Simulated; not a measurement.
**A breaking trace: O, between Co atomic chains**

Wanted: the geometry, energy and conductance at each step of a pull.

Method: DFT PBE, plane waves, PAW; relaxation of a junction, electrodes held but for their tips, in the first sound run; inputs show where later runs differ.

Most raw output is cut from this account.

In doubt: warnings of the run leave room for a lower electronic state (steps 2, 4, 5, 6, 7), so energies may not be the lowest and differences between runs may mislead.

### Step 1. The structure

The cell holds 13 atoms: 12 Co and 1 O. Its edges and angles: a = 7.000 Å, b = 7.000 Å, c = 27.298 Å, α = 90.0°, β = 90.0°, γ = 90.0°. Electrodes: Co atomic chain; the apex atoms were set 3.648 Å apart. Regions: lower lead, 6 atoms (6 Co); bridge, 1 atom (1 O); upper lead, 6 atoms (6 Co). Vacuum lies along a and b. The structure is stacked along c, and the current runs across the ab planes.

### Step 2. Relaxation of the scattering region, displacement 0 Å

The bridge and the electrodes' tips relax, while 8 atoms stay at the lead's spacing, so that the ends still repeat as a lead. The cutoff is set under the files' recommended one to save time.

File input.yaml:

```yaml
crystal:
  lattice:
    - [7.0, 0.0, 0.0]
    - [0.0, 7.0, 0.0]
    - [0.0, 0.0, 27.298]
  atoms:
    - { symbol: Co, position: [0.5, 0.5, 0.0], spin: 2.0 }
    - { symbol: Co, position: [0.5, 0.5, 0.078760349], spin: 2.0 }
    - { symbol: Co, position: [0.5, 0.5, 0.157520697], spin: 2.0 }
    - { symbol: Co, position: [0.5, 0.5, 0.236281046], spin: 2.0 }
    - { symbol: Co, position: [0.5, 0.5, 0.315041395], spin: 2.0 }
    - { symbol: Co, position: [0.5, 0.5, 0.393801744], spin: 2.0 }
    - { symbol: O, position: [0.5, 0.5, 0.460619826], spin: 0.4 }
    - { symbol: Co, position: [0.5, 0.5, 0.527437908], spin: 2.0 }
    - { symbol: Co, position: [0.5, 0.5, 0.606198256], spin: 2.0 }
    - { symbol: Co, position: [0.5, 0.5, 0.684958605], spin: 2.0 }
    - { symbol: Co, position: [0.5, 0.5, 0.763718954], spin: 2.0 }
    - { symbol: Co, position: [0.5, 0.5, 0.842479303], spin: 2.0 }
    - { symbol: Co, position: [0.5, 0.5, 0.921239651], spin: 2.0 }
magnetization:
  spin_polarized: true
kpoints:
  mp_grid: { grid: [1, 1, 1] }
scf:
  occupations: { method: fermi_dirac, width: 0.1 }
hamiltonian:
  xc: pbe
relax:
  constraints: [{ sites: [0, 1, 2, 3, 9, 10, 11, 12] }]
  f_tol: 0.07
  max_steps: 30
basis:
  ecutwfc: "340 eV"
```

Command:

```sh
$ dft run input.yaml --threads 8 --pin off --max-ram 16384MiB --backend cpu --events-out ev --progress --plain --runs-dir out
```

Elapsed: 20 s, on 8 threads of Arm Neoverse V2, shared host; peak memory 1.2 GiB; 2.3 min of CPU time.

The steps of the relaxation:

| step | energy less that of the first step (eV) | largest force component (eV/Å) |
| --- | --- | --- |
| 1 | 0.0000 | 1.4590 |
| 2 | -0.1144 | 0.8439 |
| 3 | -0.1823 | 0.2822 |
| 4 | -0.1870 | 0.0654 |
| 5 | -0.1870 | 0.0655 |

The run keeps the 16 symmetry operations that it works with, so distortions that break them were not tested.

The atoms that moved most (Å):

```
atom     dx     dy      dz  length
 Co5  0.000  0.000   0.109   0.109
 Co9  0.000  0.000  -0.109   0.109
 Co8  0.000  0.000  -0.081   0.081
 Co6  0.000  0.000   0.081   0.081
```

Numbers from this step:

| Quantity | Value |
| --- | --- |
| energy at zero smearing | -62043.5595 eV |
| total moment | 27.88 μB |
| absolute moment | 28.29 μB |

Site moment by atom:

```csv
atom,site moment (μB)
Co1,2.04
Co2,2.03
Co3,2.06
Co4,2.03
Co5,2.08
Co6,2.01
O7,0.27
Co8,2.01
Co9,2.08
Co10,2.03
Co11,2.06
Co12,2.03
Co13,2.04
```

The largest force component on a free atom ends at 0.066 eV/Å, under the limit of 0.07. The apex atoms end 3.49 Å apart, and their nearest bridge atoms lie at 1.74 Å (Co–O) and 1.74 Å (Co–O).

### Step 3. Transmission, displacement 0 Å

This step: DFT PBE, plane waves, PAW; transmission of a junction between electrodes.

The cell is now read as a scatterer between two semi-infinite leads, named by two sites one period apart. The scattering states in its self-consistent potential are matched to the leads' states at each energy. One point across is taken, as for a wire in vacuum.

File input.yaml:

```yaml
crystal:
  lattice:
    - [7.0, 0.0, 0.0]
    - [0.0, 7.0, 0.0]
    - [0.0, 0.0, 27.298]
  atoms:
    - { symbol: Co, position: [0.5, 0.5, 2.0e-10], spin: 2.0 }
    - { symbol: Co, position: [0.5, 0.5, 0.0787603487], spin: 2.0 }
    - { symbol: Co, position: [0.5, 0.5, 0.1575206972], spin: 2.0 }
    - { symbol: Co, position: [0.5, 0.5, 0.2362810462], spin: 2.0 }
    - { symbol: Co, position: [0.5, 0.5, 0.3190293645], spin: 2.08 }
    - { symbol: Co, position: [0.5, 0.5, 0.3967673186], spin: 2.01 }
    - { symbol: O, position: [0.5, 0.5, 0.4606198257], spin: 0.27 }
    - { symbol: Co, position: [0.5, 0.5, 0.5244723328], spin: 2.01 }
    - { symbol: Co, position: [0.5, 0.5, 0.6022102869], spin: 2.08 }
    - { symbol: Co, position: [0.5, 0.5, 0.6849586052], spin: 2.0 }
    - { symbol: Co, position: [0.5, 0.5, 0.7637189542], spin: 2.0 }
    - { symbol: Co, position: [0.5, 0.5, 0.8424793027], spin: 2.0 }
    - { symbol: Co, position: [0.5, 0.5, 0.9212396512], spin: 2.0 }
magnetization:
  spin_polarized: true
kpoints:
  mp_grid: { grid: [1, 1, 4] }
scf:
  occupations: { method: fermi_dirac, width: 0.05 }
hamiltonian:
  xc: pbe
output:
  transmission:
    leads: [[12, 0]]
    e_range: [-0.5, 0.5]
    de: 0.05
    kmesh: [1, 1]
    reduced_basis: true
  write_potential: true
  write_density: true
  volumetric_format: npy
basis:
  ecutwfc: "340 eV"
```

The job ended after 6.5 min (8 threads; peak memory 4.3 GiB).

This step gave:

- energy at zero smearing: -62043.6295 eV
- total moment: 27.81 μB
- absolute moment: 28.27 μB
- transmission at the energy nearest the Fermi level, spin up: 0.3031
- transmission at the energy nearest the Fermi level, spin down: 1.658
- channels at the energy nearest the Fermi level, spin up: 1
- channels at the energy nearest the Fermi level, spin down: 4
- step of the lead's Hamiltonian: 43.6 meV

Transmission against energy, zero at the Fermi level:

```
energy (eV)  spin up  spin down
     -0.500    0.476       1.69
     -0.450    0.449       1.58
     -0.400    0.425       1.50
     -0.350    0.404       1.46
     -0.300    0.385       1.44
     -0.250    0.368       1.45
     -0.200    0.353       1.47
     -0.150    0.338       1.51
     -0.100    0.326       1.55
     -0.050    0.314       1.60
      0.000    0.303       1.66
      0.050    0.293       1.72
      0.100    0.284       1.79
      0.150    0.276       1.88
      0.200    0.269       1.97
      0.250    0.262       2.07
      0.300    0.256       2.17
      0.350    0.251       2.28
      0.400    0.246       2.39
      0.450    0.241       2.50
      0.500    0.237       2.60
```

The open channels of the lead by energy, zero at the Fermi level:

```
energy (eV)  spin up  spin down
     -0.500        1          5
     -0.450        1          5
     -0.400        1          5
     -0.350        1          5
     -0.300        1          5
     -0.250        1          5
     -0.200        1          5
     -0.150        1          5
     -0.100        1          5
     -0.050        1          4
      0.000        1          4
      0.050        1          4
      0.100        1          4
      0.150        1          5
      0.200        1          5
      0.250        1          5
      0.300        1          5
      0.350        1          5
      0.400        1          5
      0.450        1          5
      0.500        1          5
```

The transmission at the computed energy nearest the Fermi level is 0.303 and 1.66 for spin up and down, with 1 spin-up and 4 spin-down channels open in the lead. The lead's Hamiltonian steps by 43.6 meV, which the program calls too much for a lead.

### Step 4. Relaxation of the scattering region, displacement 0.3 Å

This step: DFT PBE, plane waves, PAW; relaxation of a junction, electrodes held but for their tips.

The electrodes are moved to a displacement of 0.3 Å, starting from the last relaxed geometry, with the added length put in thirds behind each tip atom and into one gap between the tips; the free atoms then relax.

The cell differs from the one that the last finished run ended in (c 27.298 → 27.598 Å).

File input.yaml:

```yaml
crystal:
  lattice:
    - [7.0, 0.0, 0.0]
    - [0.0, 7.0, 0.0]
    - [0.0, 0.0, 27.598]
  atoms:
    - { symbol: Co, position: [0.5, 0.5, 0.0], spin: 2.04 }
    - { symbol: Co, position: [0.5, 0.5, 0.077904196], spin: 2.03 }
    - { symbol: Co, position: [0.5, 0.5, 0.155808392], spin: 2.06 }
    - { symbol: Co, position: [0.5, 0.5, 0.233712588], spin: 2.03 }
    - { symbol: Co, position: [0.5, 0.5, 0.315561403], spin: 2.08 }
    - { symbol: Co, position: [0.5, 0.5, 0.396077769], spin: 2.01 }
    - { symbol: O, position: [0.5, 0.5, 0.459236177], spin: 0.27 }
    - { symbol: Co, position: [0.5, 0.5, 0.526018035], spin: 2.01 }
    - { symbol: Co, position: [0.5, 0.5, 0.606534401], spin: 2.08 }
    - { symbol: Co, position: [0.5, 0.5, 0.688383216], spin: 2.03 }
    - { symbol: Co, position: [0.5, 0.5, 0.766287413], spin: 2.06 }
    - { symbol: Co, position: [0.5, 0.5, 0.844191608], spin: 2.03 }
    - { symbol: Co, position: [0.5, 0.5, 0.922095804], spin: 2.04 }
magnetization:
  spin_polarized: true
kpoints:
  mp_grid: { grid: [1, 1, 1] }
scf:
  occupations: { method: fermi_dirac, width: 0.1 }
hamiltonian:
  xc: pbe
relax:
  constraints: [{ sites: [0, 1, 2, 3, 9, 10, 11, 12] }]
  f_tol: 0.07
  max_steps: 30
basis:
  ecutwfc: "340 eV"
```

Elapsed: 13 s, on 8 threads; peak memory 1.3 GiB; 89 s of CPU time.

Relaxation path:

```
step  energy less that of the first step (eV)  largest force component (eV/Å)
   1                                   0.0000                          1.1198
   2                                  -0.0416                          0.8653
   3                                  -0.1029                          0.0764
   4                                  -0.1037                          0.0258
```

The run keeps the 8 symmetry operations that it works with, so distortions that break them were not tested.

The atoms that moved most (Å):

| atom | dx | dy | dz | length |
| --- | --- | --- | --- | --- |
| Co5 | 0.000 | 0.000 | 0.124 | 0.124 |
| Co9 | 0.000 | 0.000 | -0.123 | 0.123 |
| O7 | 0.000 | 0.000 | 0.051 | 0.051 |
| Co6 | 0.000 | 0.000 | 0.033 | 0.033 |
| Co8 | 0.000 | 0.000 | -0.031 | 0.031 |

By hand: the energy changes by -0.0058 eV over 0.30 Å, a mean force of -0.019 eV/Å × 1.602 = -0.03 nN, on the relaxations' thin mesh.

The largest force component on a free atom ends at 0.026 eV/Å, under the limit of 0.07. The apex atoms end 3.52 Å apart, and their nearest bridge atoms lie at 1.76 Å (Co–O) and 1.76 Å (Co–O).

### Step 5. Transmission between the leads, displacement 0.3 Å

This step: DFT PBE, plane waves, PAW; transmission of a junction between electrodes.

The transmission is computed for this geometry in the same way.

File input.yaml:

```yaml
crystal:
  lattice:
    - [7.0, 0.0, 0.0]
    - [0.0, 7.0, 0.0]
    - [0.0, 0.0, 27.598]
  atoms:
    - { symbol: Co, position: [0.5, 0.5, 0.0], spin: 2.04 }
    - { symbol: Co, position: [0.5, 0.5, 0.077904196], spin: 2.03 }
    - { symbol: Co, position: [0.5, 0.5, 0.155808392], spin: 2.06 }
    - { symbol: Co, position: [0.5, 0.5, 0.233712588], spin: 2.03 }
    - { symbol: Co, position: [0.5, 0.5, 0.3200483088], spin: 2.09 }
    - { symbol: Co, position: [0.5, 0.5, 0.3972616117], spin: 2.05 }
    - { symbol: O, position: [0.5, 0.5, 0.4610693909], spin: 0.27 }
    - { symbol: Co, position: [0.5, 0.5, 0.5248804633], spin: 2.05 }
    - { symbol: Co, position: [0.5, 0.5, 0.6020743256], spin: 2.09 }
    - { symbol: Co, position: [0.5, 0.5, 0.688383216], spin: 2.03 }
    - { symbol: Co, position: [0.5, 0.5, 0.766287413], spin: 2.06 }
    - { symbol: Co, position: [0.5, 0.5, 0.844191608], spin: 2.03 }
    - { symbol: Co, position: [0.5, 0.5, 0.922095804], spin: 2.04 }
magnetization:
  spin_polarized: true
kpoints:
  mp_grid: { grid: [1, 1, 4] }
scf:
  occupations: { method: fermi_dirac, width: 0.05 }
hamiltonian:
  xc: pbe
output:
  transmission:
    leads: [[12, 0]]
    e_range: [-0.5, 0.5]
    de: 0.05
    kmesh: [1, 1]
    reduced_basis: true
  write_potential: true
  write_density: true
  volumetric_format: npy
basis:
  ecutwfc: "340 eV"
```

Wall time 5.5 min (8 threads); peak memory 3.7 GiB; 41 min of CPU time.

This step gave:

| Quantity | Value |
| --- | --- |
| energy at zero smearing | -62043.6431 eV |
| total moment | 27.90 μB |
| absolute moment | 28.46 μB |
| transmission at the energy nearest the Fermi level, spin up | 0.2879 |
| transmission at the energy nearest the Fermi level, spin down | 0.9570 |
| step of the lead's Hamiltonian | 45.5 meV |

Transmission against energy, zero at the Fermi level:

```
energy (eV)  spin up  spin down
     -0.500    0.413       1.38
     -0.450    0.393       1.07
     -0.400    0.375      0.862
     -0.350    0.360      0.768
     -0.300    0.346      0.734
     -0.250    0.334      0.733
     -0.200    0.323      0.753
     -0.150    0.313      0.786
     -0.100    0.304      0.832
     -0.050    0.295      0.888
      0.000    0.288      0.957
      0.050    0.281       1.04
      0.100    0.274       1.14
      0.150    0.269       1.26
      0.200    0.263       1.41
      0.250    0.258       1.59
      0.300    0.253       1.81
      0.350    0.249       2.04
      0.400    0.244       2.29
      0.450    0.240       2.52
      0.500    0.237       2.71
```

Site moment by atom:

```
atom  site moment (μB)
 Co1              2.04
 Co2              2.02
 Co3              2.07
 Co4              2.05
 Co5              2.10
 Co6              2.06
  O7              0.29
 Co8              2.06
 Co9              2.10
Co10              2.05
Co11              2.07
Co12              2.02
Co13              2.04
```

The transmission at the computed energy nearest the Fermi level is 0.288 and 0.957 for spin up and down, with 1 spin-up and 4 spin-down channels open in the lead. The lead's Hamiltonian steps by 45.5 meV, which the program calls too much for a lead.

### Step 6. Relaxation of the scattering region, displacement 0.6 Å

This step: DFT PBE, plane waves, PAW; relaxation of a junction, electrodes held but for their tips.

The electrodes are moved to a displacement of 0.6 Å, starting from the last relaxed geometry, with the added length put in thirds behind each tip atom and into one gap between the tips; the free atoms then relax.

The cell differs from the one that the last finished run ended in (c 27.598 → 27.898 Å).

File input.yaml:

```yaml
crystal:
  lattice:
    - [7.0, 0.0, 0.0]
    - [0.0, 7.0, 0.0]
    - [0.0, 0.0, 27.898]
  atoms:
    - { symbol: Co, position: [0.5, 0.5, 0.0], spin: 2.04 }
    - { symbol: Co, position: [0.5, 0.5, 0.077066456], spin: 2.02 }
    - { symbol: Co, position: [0.5, 0.5, 0.154132913], spin: 2.07 }
    - { symbol: Co, position: [0.5, 0.5, 0.231199369], spin: 2.05 }
    - { symbol: Co, position: [0.5, 0.5, 0.316606682], spin: 2.09 }
    - { symbol: Co, position: [0.5, 0.5, 0.396574162], spin: 2.05 }
    - { symbol: O, position: [0.5, 0.5, 0.459695786], spin: 0.27 }
    - { symbol: Co, position: [0.5, 0.5, 0.526405155], spin: 2.05 }
    - { symbol: Co, position: [0.5, 0.5, 0.606353403], spin: 2.09 }
    - { symbol: Co, position: [0.5, 0.5, 0.691734174], spin: 2.05 }
    - { symbol: Co, position: [0.5, 0.5, 0.768800632], spin: 2.07 }
    - { symbol: Co, position: [0.5, 0.5, 0.845867087], spin: 2.02 }
    - { symbol: Co, position: [0.5, 0.5, 0.922933544], spin: 2.04 }
magnetization:
  spin_polarized: true
kpoints:
  mp_grid: { grid: [1, 1, 1] }
scf:
  occupations: { method: fermi_dirac, width: 0.1 }
hamiltonian:
  xc: pbe
relax:
  constraints: [{ sites: [0, 1, 2, 3, 9, 10, 11, 12] }]
  f_tol: 0.07
  max_steps: 30
basis:
  ecutwfc: "340 eV"
```

Run time: 20 s. Hardware: 8 threads; peak memory 1.3 GiB; 2.3 min of CPU time.

Relaxation path:

```
step  energy less that of the first step (eV)  largest force component (eV/Å)
   1                                   0.0000                          0.9531
   2                                  -0.0413                          0.7727
   3                                  -0.0934                          0.4893
   4                                  -0.1001                          0.0185
   5                                  -0.1001                          0.0178
```

Forces are held to the 8 operations that the run works with; a distortion that breaks them can't arise in this run.

The atoms that moved most (Å):

```csv
atom,dx,dy,dz,length
Co5,0.000,0.000,0.123,0.123
Co9,0.000,0.000,-0.123,0.123
O7,0.000,0.000,0.050,0.050
Co6,0.000,0.000,0.039,0.039
Co8,0.000,0.000,-0.038,0.038
```

The relaxed structure:

```cif
data_structure
_symmetry_space_group_name_H-M 'P 1'
_symmetry_Int_Tables_number 1
_cell_length_a 7.0000
_cell_length_b 7.0000
_cell_length_c 27.8980
_cell_angle_alpha 90.000
_cell_angle_beta 90.000
_cell_angle_gamma 90.000
_cell_volume 1367.00
loop_
_atom_site_label
_atom_site_type_symbol
_atom_site_fract_x
_atom_site_fract_y
_atom_site_fract_z
_atom_site_occupancy
Co1 Co 0.50000 0.50000 0.00000 1
Co2 Co 0.50000 0.50000 0.07707 1
Co3 Co 0.50000 0.50000 0.15413 1
Co4 Co 0.50000 0.50000 0.23120 1
Co5 Co 0.50000 0.50000 0.32103 1
Co6 Co 0.50000 0.50000 0.39796 1
O7 O 0.50000 0.50000 0.46150 1
Co8 Co 0.50000 0.50000 0.52505 1
Co9 Co 0.50000 0.50000 0.60195 1
Co10 Co 0.50000 0.50000 0.69173 1
Co11 Co 0.50000 0.50000 0.76880 1
Co12 Co 0.50000 0.50000 0.84587 1
Co13 Co 0.50000 0.50000 0.92293 1
```

The largest force component on a free atom ends at 0.018 eV/Å, under the limit of 0.07. The apex atoms end 3.55 Å apart, and their nearest bridge atoms lie at 1.77 Å (Co–O) and 1.77 Å (Co–O).

### Step 7. Transmission, displacement 0.6 Å

This step: DFT PBE, plane waves, PAW; transmission of a junction between electrodes.

File input.yaml:

```yaml
crystal:
  lattice:
    - [7.0, 0.0, 0.0]
    - [0.0, 7.0, 0.0]
    - [0.0, 0.0, 27.898]
  atoms:
    - { symbol: Co, position: [0.5, 0.5, 0.0], spin: 2.04 }
    - { symbol: Co, position: [0.5, 0.5, 0.077066456], spin: 2.02 }
    - { symbol: Co, position: [0.5, 0.5, 0.154132913], spin: 2.07 }
    - { symbol: Co, position: [0.5, 0.5, 0.231199369], spin: 2.05 }
    - { symbol: Co, position: [0.5, 0.5, 0.3210273653], spin: 2.11 }
    - { symbol: Co, position: [0.5, 0.5, 0.3979599582], spin: 2.07 }
    - { symbol: O, position: [0.5, 0.5, 0.4615002664], spin: 0.28 }
    - { symbol: Co, position: [0.5, 0.5, 0.5250505168], spin: 2.07 }
    - { symbol: Co, position: [0.5, 0.5, 0.6019456769], spin: 2.11 }
    - { symbol: Co, position: [0.5, 0.5, 0.691734174], spin: 2.05 }
    - { symbol: Co, position: [0.5, 0.5, 0.768800632], spin: 2.07 }
    - { symbol: Co, position: [0.5, 0.5, 0.845867087], spin: 2.02 }
    - { symbol: Co, position: [0.5, 0.5, 0.922933544], spin: 2.04 }
magnetization:
  spin_polarized: true
kpoints:
  mp_grid: { grid: [1, 1, 4] }
scf:
  occupations: { method: fermi_dirac, width: 0.05 }
hamiltonian:
  xc: pbe
output:
  transmission:
    leads: [[12, 0]]
    e_range: [-0.5, 0.5]
    de: 0.05
    kmesh: [1, 1]
    reduced_basis: true
  write_potential: true
  write_density: true
  volumetric_format: npy
basis:
  ecutwfc: "340 eV"
```

Elapsed: 9.4 min, on 8 threads; peak memory 3.7 GiB; 70 min of CPU time.

The transmission at the computed energy nearest the Fermi level is 0.265 and 0.518 for spin up and down, with 1 spin-up and 4 spin-down channels open in the lead. The lead's Hamiltonian steps by 45.3 meV, which the program calls too much for a lead.

(Continued in part 2 of 3.)

[Logs are printed without paths, hosts, clocks, repeated set-up lines and the standing remarks that a program may print on its own settings, such as how far it seeks lower states.]

[Hosts, paths, dates, database ids (printed as entryN), source tags and the programs' standing remarks are cut or masked in the printed files.]
